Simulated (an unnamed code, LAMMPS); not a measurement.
# A frame of liquid 65SiO2-11Li2O-11Na2O-14SrO (mol %) from 2000 K, run at 900 K (106 atoms) in motion, part 2 of 3

How do the atoms of a frame of liquid 65SiO2-11Li2O-11Na2O-14SrO (mol %) from 2000 K, run at 900 K (106 atoms) move, and what local order do they keep?

unnamed code; Kohn-Sham DFT, PBE, PAW (set soft_2), plane waves.

The cell: 24 Si, 8 Li, 8 Na, 5 Sr and 61 O. The starting topology of bonds comes from the classical model. The cell was made at 2000 K but the dynamics is set to 900 K: the trajectory isn't one at 2000 K. The Brillouin zone is sampled at Γ only, in a cell whose shortest periodic width is 11 Å.

So far. Step 3 (Single point at the start): The r.m.s. force component of 2.8 eV/Å sets the starting point.

## Step 4: Dynamics started at 900 K

Without a thermostat the total energy must stay constant, which tests forces and time step. The time step is 1.0 fs.

The input, input.yaml:

```yaml
crystal:
  lattice:
    - [11.3093, 0.0, 0.0]
    - [0.0, 11.3093, 0.0]
    - [0.0, 0.0, 11.3093]
  atoms:
    [... the 106 atom lines of step 3 ...]
kpoints:
  mp_grid: { grid: [1, 1, 1] }
hamiltonian:
  xc: pbe
scf:
  occupations: { method: fermi_dirac, width: 0.078 }
output:
  forces: true
md:
  timestep: 1.0
  n_steps: 250
  ensemble: nve
  temperature: 900
  initial_velocities: maxwell_boltzmann
  seed: 4677
```

Run with:

```console
dft run input.yaml --threads 4 --pin off --max-ram 8192MiB --backend cpu --events-out ev --progress --plain --runs-dir out
```

Numbers of over 12 decimals in the logs are rounded to 6 here.

What it wrote:

```text
Warning: md: disabling space-group detection — thermal motion breaks the input geometry's symmetry, so no spatial operation reduces the k-mesh or symmetrises the density; time reversal is kept, so that k and −k are solved as one point where they differ and the mesh holds both, and exact exchange and, on two spinor components, a DFT+U term hold to it where the run has them: [...]
[...]
Crystal: 106 atoms, lattice volume = 1446.462 Å³
Basis set: ecut = 420 eV, 28353 PW (Γ), exchange–correlation on 160×160×160 points (8 copies of the dense FFT grid, shifted against one another)
Bands: 410, of which v1, the nominal top of the filled ones, is band 304 counted from 1 (303 counted from 0)
Symmetry: 1 space group operations
k-points: 1
[...]
SCF iter   1: F=—  HF=-81204.818585 eV  |F-HF|=—  |Δ(HF+E_count)|=         —  Δρ=3.49e-3  dr2=3.08e-1  ethr=1.77e-3  ⟨swp⟩=7.0  Hψ=2100  notcnv=0  defer=48
[...]
SCF iter  10: F=-81204.754215 eV  HF=-81204.754215 eV  |F-HF|=5.34e-8  |Δ(HF+E_count)|=   1.84e-7  Δρ=1.90e-6  dr2=6.25e-8  ethr=1.64e-11  ⟨swp⟩=4.0  Hψ=1203  notcnv=0
SCF 1 converged in 10 iterations: F = -81204.754215 eV  dr2 = 6.25e-8
[...]
md step     0: t =     0.00 fs  T =   900.0 K  F+E_penalty+E_count = -81204.75421507 eV  E_kin = 12.215070 eV  conserved = -81192.53914517 eV  (10 SCF iters)
[... from here on, the SCF cycles and remarks between the steps are left out ...]
md step     1: t =     1.00 fs  T =   957.0 K  F+E_penalty+E_count = -81205.53638566 eV  E_kin = 12.988182 eV  conserved = -81192.54820336 eV  (9 SCF iters)
md step     2: t =     2.00 fs  T =  1065.2 K  F+E_penalty+E_count = -81207.02089744 eV  E_kin = 14.457757 eV  conserved = -81192.56314012 eV  (9 SCF iters)
md step     3: t =     3.00 fs  T =  1207.3 K  F+E_penalty+E_count = -81208.96540760 eV  E_kin = 16.385609 eV  conserved = -81192.57979846 eV  (9 SCF iters)
md step     4: t =     4.00 fs  T =  1363.1 K  F+E_penalty+E_count = -81211.09448029 eV  E_kin = 18.499837 eV  conserved = -81192.59464332 eV  (9 SCF iters)
md step     5: t =     5.00 fs  T =  1514.1 K  F+E_penalty+E_count = -81213.15589768 eV  E_kin = 20.550396 eV  conserved = -81192.60550205 eV  (6 SCF iters)
md step     6: t =     6.00 fs  T =  1646.4 K  F+E_penalty+E_count = -81214.95698479 eV  E_kin = 22.345278 eV  conserved = -81192.61170696 eV  (4 SCF iters)
md step     7: t =     7.00 fs  T =  1750.9 K  F+E_penalty+E_count = -81216.37810960 eV  E_kin = 23.764417 eV  conserved = -81192.61369309 eV  (4 SCF iters)
md step     8: t =     8.00 fs  T =  1824.0 K  F+E_penalty+E_count = -81217.36861370 eV  E_kin = 24.756232 eV  conserved = -81192.61238173 eV  (4 SCF iters)
md step     9: t =     9.00 fs  T =  1866.0 K  F+E_penalty+E_count = -81217.93420728 eV  E_kin = 25.325537 eV  conserved = -81192.60867035 eV  (4 SCF iters)
md step    10: t =    10.00 fs  T =  1880.3 K  F+E_penalty+E_count = -81218.12325445 eV  E_kin = 25.519992 eV  conserved = -81192.60326226 eV  (10 SCF iters)
md step    11: t =    11.00 fs  T =  1872.8 K  F+E_penalty+E_count = -81218.01495602 eV  E_kin = 25.418166 eV  conserved = -81192.59678987 eV  (5 SCF iters)
md step    12: t =    12.00 fs  T =  1850.7 K  F+E_penalty+E_count = -81217.70798547 eV  E_kin = 25.117911 eV  conserved = -81192.59007485 eV  (4 SCF iters)
md step    13: t =    13.00 fs  T =  1821.5 K  F+E_penalty+E_count = -81217.30636649 eV  E_kin = 24.722165 eV  conserved = -81192.58420183 eV  (4 SCF iters)
md step    14: t =    14.00 fs  T =  1792.0 K  F+E_penalty+E_count = -81216.90233671 eV  E_kin = 24.322210 eV  conserved = -81192.58012679 eV  (5 SCF iters)
md step    15: t =    15.00 fs  T =  1767.1 K  F+E_penalty+E_count = -81216.56157637 eV  E_kin = 23.983418 eV  conserved = -81192.57815816 eV  (4 SCF iters)
md step    16: t =    16.00 fs  T =  1749.2 K  F+E_penalty+E_count = -81216.31796006 eV  E_kin = 23.740137 eV  conserved = -81192.57782280 eV  (4 SCF iters)
md step    17: t =    17.00 fs  T =  1739.0 K  F+E_penalty+E_count = -81216.17980666 eV  E_kin = 23.601567 eV  conserved = -81192.57823962 eV  (4 SCF iters)
md step    18: t =    18.00 fs  T =  1736.1 K  F+E_penalty+E_count = -81216.14219982 eV  E_kin = 23.563513 eV  conserved = -81192.57868709 eV  (5 SCF iters)
md step    19: t =    19.00 fs  T =  1740.2 K  F+E_penalty+E_count = -81216.19747778 eV  E_kin = 23.618563 eV  conserved = -81192.57891512 eV  (4 SCF iters)
md step    20: t =    20.00 fs  T =  1750.6 K  F+E_penalty+E_count = -81216.33924669 eV  E_kin = 23.760123 eV  conserved = -81192.57912382 eV  (10 SCF iters)
md step    21: t =    21.00 fs  T =  1766.8 K  F+E_penalty+E_count = -81216.55982360 eV  E_kin = 23.980056 eV  conserved = -81192.57976738 eV  (5 SCF iters)
md step    22: t =    22.00 fs  T =  1787.7 K  F+E_penalty+E_count = -81216.84419538 eV  E_kin = 24.262986 eV  conserved = -81192.58120928 eV  (4 SCF iters)
md step    23: t =    23.00 fs  T =  1811.2 K  F+E_penalty+E_count = -81217.16530711 eV  E_kin = 24.581875 eV  conserved = -81192.58343224 eV  (4 SCF iters)
[...]
md step   243: t =   243.00 fs  T =  1982.2 K  F+E_penalty+E_count = -81219.48976377 eV  E_kin = 26.903375 eV  conserved = -81192.58638920 eV  (4 SCF iters)
md step   244: t =   244.00 fs  T =  1955.1 K  F+E_penalty+E_count = -81219.12062429 eV  E_kin = 26.534720 eV  conserved = -81192.58590395 eV  (4 SCF iters)
md step   245: t =   245.00 fs  T =  1925.5 K  F+E_penalty+E_count = -81218.71801364 eV  E_kin = 26.133006 eV  conserved = -81192.58500754 eV  (4 SCF iters)
md step   246: t =   246.00 fs  T =  1894.1 K  F+E_penalty+E_count = -81218.29143238 eV  E_kin = 25.707512 eV  conserved = -81192.58392065 eV  (5 SCF iters)
md step   247: t =   247.00 fs  T =  1861.9 K  F+E_penalty+E_count = -81217.85381020 eV  E_kin = 25.270866 eV  conserved = -81192.58294420 eV  (4 SCF iters)
md step   248: t =   248.00 fs  T =  1829.8 K  F+E_penalty+E_count = -81217.41726416 eV  E_kin = 24.835041 eV  conserved = -81192.58222321 eV  (4 SCF iters)
md step   249: t =   249.00 fs  T =  1798.5 K  F+E_penalty+E_count = -81216.99098466 eV  E_kin = 24.409329 eV  conserved = -81192.58165531 eV  (5 SCF iters)
md step   250: t =   250.00 fs  T =  1768.4 K  F+E_penalty+E_count = -81216.58265514 eV  E_kin = 24.001698 eV  conserved = -81192.58095693 eV  (9 SCF iters)
SCF converged after 9 iterations
Free energy (F): -81216.582655 eV
[...]
Internal energy: -81216.582652 eV  (E = F + TS)
E sigma→0 (E₀):  -81216.582653 eV
Entropy (-TS):   -0.000003 eV (-0.000 meV/atom)
Fermi energy:    5.686611 eV
[...]
--- Forces (eV/Å), atoms counted from 1 ---
  atom   1  Si     2.74749542     3.29088083     3.32209146
  atom   2  Si     0.77749342    -1.40667725    -0.71518960
  atom   3  Si     2.36302051    -1.85649848     2.11190919
  atom   4  Si     3.99244081    -1.54813801     1.75488865
  atom   5  Si     1.93557096    -1.42030250     2.88507951
  atom   6  Si    -0.06200259     1.52040415    -3.08532969
  atom   7  Si     2.47637157     0.69975806    -2.76111769
  atom   8  Si     0.45145446     1.13256008    -2.58219626
  atom   9  Si    -0.87908727     2.46972303     0.99215652
  atom  10  Si     0.59185978    -4.45406127     0.13697225
  atom  11  Si     1.84829729    -2.83801202    -1.58011035
  atom  12  Si     0.37376794    -1.61828365    -2.46644693
  atom  13  Si    -1.90302449     1.34492633     1.96228753
  atom  14  Si    -4.10360739     2.00872748     0.37124077
[...]
atom 105  O      2.71453972    -0.50153913    -5.24596908
  atom 106  O      1.28431382     2.69715054     0.35830267
  max |Σ_I F_I| component: 1.29e-4 eV/Å
--- MD trajectory: 250 steps, t = 0.0 → 250.0 fs ---
  final state: T = 1768.4 K   F+E_penalty+E_count = -81216.58265514 eV   E_kin = 24.001698 eV
  conserved energy: peak-to-peak 7.455e-2 eV (7.033e-4 eV/atom) over 250.0 fs
```

The job ended after 35 min (4 threads of Arm Neoverse V2, shared host; peak memory 2.1 GiB; 2.3 h of CPU time).

The program notes that it switched symmetry off.

Rows from the run:

```
time (fs)  T (K)  potential (meV/atom)  conserved (meV/atom)
      0.0    900                   0.0                  0.00
     17.0   1739                -107.8                 -0.37
     33.0   1846                -121.5                 -0.38
     50.0   1957                -135.7                 -0.34
     67.0   1866                -124.1                 -0.41
     83.0   1901                -128.6                 -0.45
    100.0   1810                -116.9                 -0.42
    117.0   1932                -132.6                 -0.47
    133.0   1933                -132.7                 -0.40
    150.0   1777                -112.6                 -0.41
    167.0   1912                -130.0                 -0.43
    183.0   1624                 -93.2                 -0.42
    200.0   1988                -139.7                 -0.43
    217.0   1867                -124.2                 -0.35
    233.0   2064                -149.6                 -0.53
    250.0   1768                -111.6                 -0.39
```

Mean square displacement from the first frame to the last: Si 0.32 Å², Li 2.2 Å², Na 2.0 Å², Sr 0.31 Å², O 0.54 Å².

Mean square displacement against time lag:

```
time lag (fs)  Li (Å²)  Na (Å²)   O (Å²)  Si (Å²)  Sr (Å²)
          1.0   6.6e-4   2.3e-4   2.8e-4   1.7e-4   5.2e-5
          6.0   0.0234  0.00828  0.00986  0.00602  0.00187
         11.0   0.0748   0.0276   0.0306   0.0184  0.00629
         21.0    0.232   0.0970   0.0867   0.0485   0.0227
         26.0    0.320    0.144    0.115   0.0613   0.0343
         32.0    0.421    0.210    0.148   0.0741   0.0510
         37.0    0.495    0.269    0.175   0.0841   0.0668
         42.0    0.560    0.333    0.200   0.0941   0.0839
         52.0    0.664    0.465    0.242    0.115    0.121
         57.0    0.706    0.533    0.257    0.124    0.139
         63.0    0.751    0.613    0.272    0.135    0.161
         68.0    0.786    0.679    0.283    0.143    0.179
         73.0    0.818    0.745    0.295    0.152    0.195
         83.0    0.874    0.870    0.321    0.170    0.226
         88.0    0.897    0.931    0.334    0.179    0.239
         94.0    0.919     1.00    0.349    0.188    0.254
         99.0    0.936     1.06    0.360    0.195    0.264
        104.0    0.953     1.12    0.371    0.201    0.273
        114.0    0.999     1.23    0.392    0.213    0.287
        119.0     1.03     1.29    0.403    0.218    0.290
        125.0     1.09     1.36    0.415    0.223    0.293
```

Over the second half of 250 fs the temperature averages 1896 K with swings of 146 K r.m.s. The conserved energy stays within 0.70 meV/atom, peak to peak. From first frame to last Li has the largest mean square displacement, 2.2 Å² at the end; the farthest move is 2.97 Å. The mean temperature of 1896 K lies well off the 900 K of the input: without a thermostat, the energy that the start releases heats the cell. The run spans 0.25 ps, too short for its means to be equilibrium values.

## Step 5: Structure statistics late in the run

The g(r) is a mean over the second half; what follows it is taken at the last frame.

Bonds before and after, by the cutoffs listed below:

```
pair  bonds before  bonds after  mean before (Å)  mean after (Å)  spread before (Å)  spread after (Å)
O-Si            96           96            1.639           1.671              0.121             0.091
O-Li            29           25            2.146           1.996              0.198             0.252
O-Na            29           27            2.369           2.381              0.255             0.208
```

Density 2.67 g/cm³, 13.65 Å³ an atom.

Mean of 14 frames. Pair distribution functions g(r), in bins of 0.2 Å:

```
r (Å)  total   O-O  O-Si  O-Li  O-Na  O-Sr  Si-Si
 1.40   0.09  0.00  0.33  0.04  0.00  0.00   0.00
 1.60   2.54  0.00  9.48  0.88  0.00  0.00   0.00
 1.80   1.21  0.00  3.78  2.53  0.10  0.00   0.00
 2.00   0.28  0.00  0.20  1.87  0.63  0.16   0.00
 2.20   0.36  0.08  0.03  1.54  1.50  1.09   0.00
 2.40   0.77  1.14  0.01  0.96  1.81  2.21   0.00
 2.60   1.30  2.65  0.07  0.73  1.56  2.34   0.08
 2.80   1.23  2.33  0.14  0.60  1.02  1.03   1.12
 3.00   1.05  1.14  0.26  0.88  1.08  0.98   3.31
 3.20   0.89  0.72  0.50  0.67  0.92  0.67   2.66
 3.40   0.92  0.72  0.85  0.73  1.12  0.69   0.48
 3.60   0.91  0.72  1.17  0.80  0.74  0.75   0.17
 3.80   0.97  0.74  1.46  0.92  0.85  0.56   0.48
 4.00   1.05  0.77  1.69  1.03  0.92  0.51   0.50
 4.20   1.08  0.81  1.66  1.17  1.05  0.85   0.69
 4.40   0.99  0.91  1.13  1.16  1.03  1.26   0.95
 4.60   1.02  1.06  0.85  1.23  1.12  1.81   1.19
 4.80   1.03  1.17  0.77  0.98  1.20  1.48   1.42
 5.00   1.05  1.32  0.79  0.89  0.91  1.46   1.19
 5.20   1.03  1.27  0.76  0.91  1.01  1.12   1.25
 5.40   0.94  1.01  0.85  0.87  0.95  0.70   1.22
 5.60   0.94  0.90  0.92  0.92  0.94  0.85   1.07
```

Bonds by pair of elements; cutoffs follow the first minimum of g(r), held within bounds set by covalent radii, and pairs that aren't listed don't count as bonded:

```
pair A-B  cutoff (Å)  bonds  mean length (Å)  spread (Å)  shortest (Å)  B about A  A about B
    O-Si        2.16     96             1.67       0.091          1.51       1.57          4
    O-Li        2.58     25             2.00       0.252          1.62       0.41       3.12
    O-Na        2.77     27             2.38       0.208          2.01      0.443       3.38
    O-Sr        3.18     31             2.67        0.28          2.10      0.508        6.2
```

The cutoff for O-Sr falls short of the minimum of g(r), so counts run low and odd coordinations can be artefacts.

How many atoms have how many bonded neighbours:

```
element  mean   2   3   4  5  6  7
     Li  3.12   2   3   3  0  0  0
     Na  3.38   1   4   2  1  0  0
      O  2.93  19  29  11  2  0  0
     Si     4   0   0  24  0  0  0
     Sr   6.2   0   0   0  1  2  2
```

Bond angles, per cent of each kind in bins of 5°:

```
angle (°)  O-Si-O  O-Sr-O  Si-O-Sr  Na-O-Si  Si-O-Si
    45–50     0.0     1.2      0.0      0.0      0.0
    50–55     0.0     2.4      0.0      0.0      0.0
    55–60     0.0     3.7      0.0      0.0      0.0
    60–65     0.0     9.8      0.0      0.0      0.0
    65–70     0.0     6.1      0.0      0.0      0.0
    70–75     0.0     0.0      0.0      2.6      0.0
    75–80     0.0     7.3      0.0      2.6      0.0
    80–85     0.7     4.9      5.1      2.6      0.0
    85–90     2.8     4.9     12.8      2.6      0.0
    90–95     6.9     3.7     15.4     20.5      0.0
   95–100    13.9     8.5      7.7      5.1      0.0
  100–105    10.4     8.5      7.7     10.3      2.9
  105–110    22.9     1.2      7.7     20.5      2.9
  110–115     8.3     6.1      2.6      5.1      2.9
  115–120    17.4     7.3      0.0     10.3      5.7
  120–125     9.7     2.4     10.3      7.7     14.3
  125–130     2.8     3.7      0.0      7.7     14.3
  130–135     3.5     2.4      7.7      0.0      5.7
  135–140     0.0     0.0      2.6      2.6      8.6
  140–145     0.7     2.4      0.0      0.0     14.3
  145–150     0.0     1.2      7.7      0.0      8.6
  150–155     0.0     3.7      2.6      0.0      5.7
  155–160     0.0     0.0      2.6      0.0      8.6
  160–165     0.0     3.7      0.0      0.0      0.0
  165–170     0.0     1.2      2.6      0.0      5.7
  170–175     0.0     2.4      5.1      0.0      0.0
  175–180     0.0     1.2      0.0      0.0      0.0
```

Bond angles (no mean is given where the spread exceeds 20°):

```
  angle  count  mean (°)  spread (°)
 O-Si-O    144       109        11.2
 O-Sr-O     82         -           -
Si-O-Sr     39         -           -
Na-O-Si     39       105        14.7
Si-O-Si     35       136        16.1
```

Oxygen atoms by the number of network formers (Si, P, Ge, B, Al, As, Ga) bound to them:

```
network formers bound to O  O atoms  per cent
                         0        0         0
                         1       26      42.6
                         2       35      57.4
```

Network units: each former by its oxygen neighbours and how many of them bridge to another former:

```
former  O neighbours  bridging O  atoms
    Si             4           2     10
    Si             4           3      6
    Si             4           4      8
```

Bond length by coordination (bonds to H left out):

```
element  coordination  atoms  mean bond length (Å)
     Li             2      2                  1.93
     Li             3      3                  1.97
     Li             4      3                  2.04
     Na             2      1                  2.27
     Na             3      4                  2.34
     Na             4      2                  2.43
     Na             5      1                  2.45
      O             2     19                  1.70
      O             3     29                  2.03
      O             4     11                  2.15
      O             5      2                  2.21
     Sr             5      1                  2.55
     Sr             6      2                  2.74
     Sr             7      2                  2.65
```

Rings of the network by King's shortest-path rule, up to 12 atoms, one path for each pair of neighbours; H, halogens, alkali and alkaline-earth atoms are left out, and the last column divides by all other atoms, bonded or not:

```
ring size (atoms)  rings  per network atom
                8      3             0.035
               10      7             0.082
               12      2             0.024
```

The O-Si-O angle averages 109° with a spread of 11°. 57 % of the oxygens bridge two formers (Si) and 43 % are non-bridging. The commonest Si unit has 4 oxygens, 2 of them shared with other formers (10 of 24 atoms). Rings of 10 atoms are the most common (58 % of those counted); sizes run from 8 to 12, where the search stops.

(Continued in part 3 of 3.)

[Logs are printed without paths, hosts, clocks, repeated set-up lines and the standing remarks that a program may print on its own settings, such as how far it seeks lower states.]

[Hosts, paths, dates, database ids (printed as entryN), source tags and the programs' standing remarks are cut or masked in the printed files.]
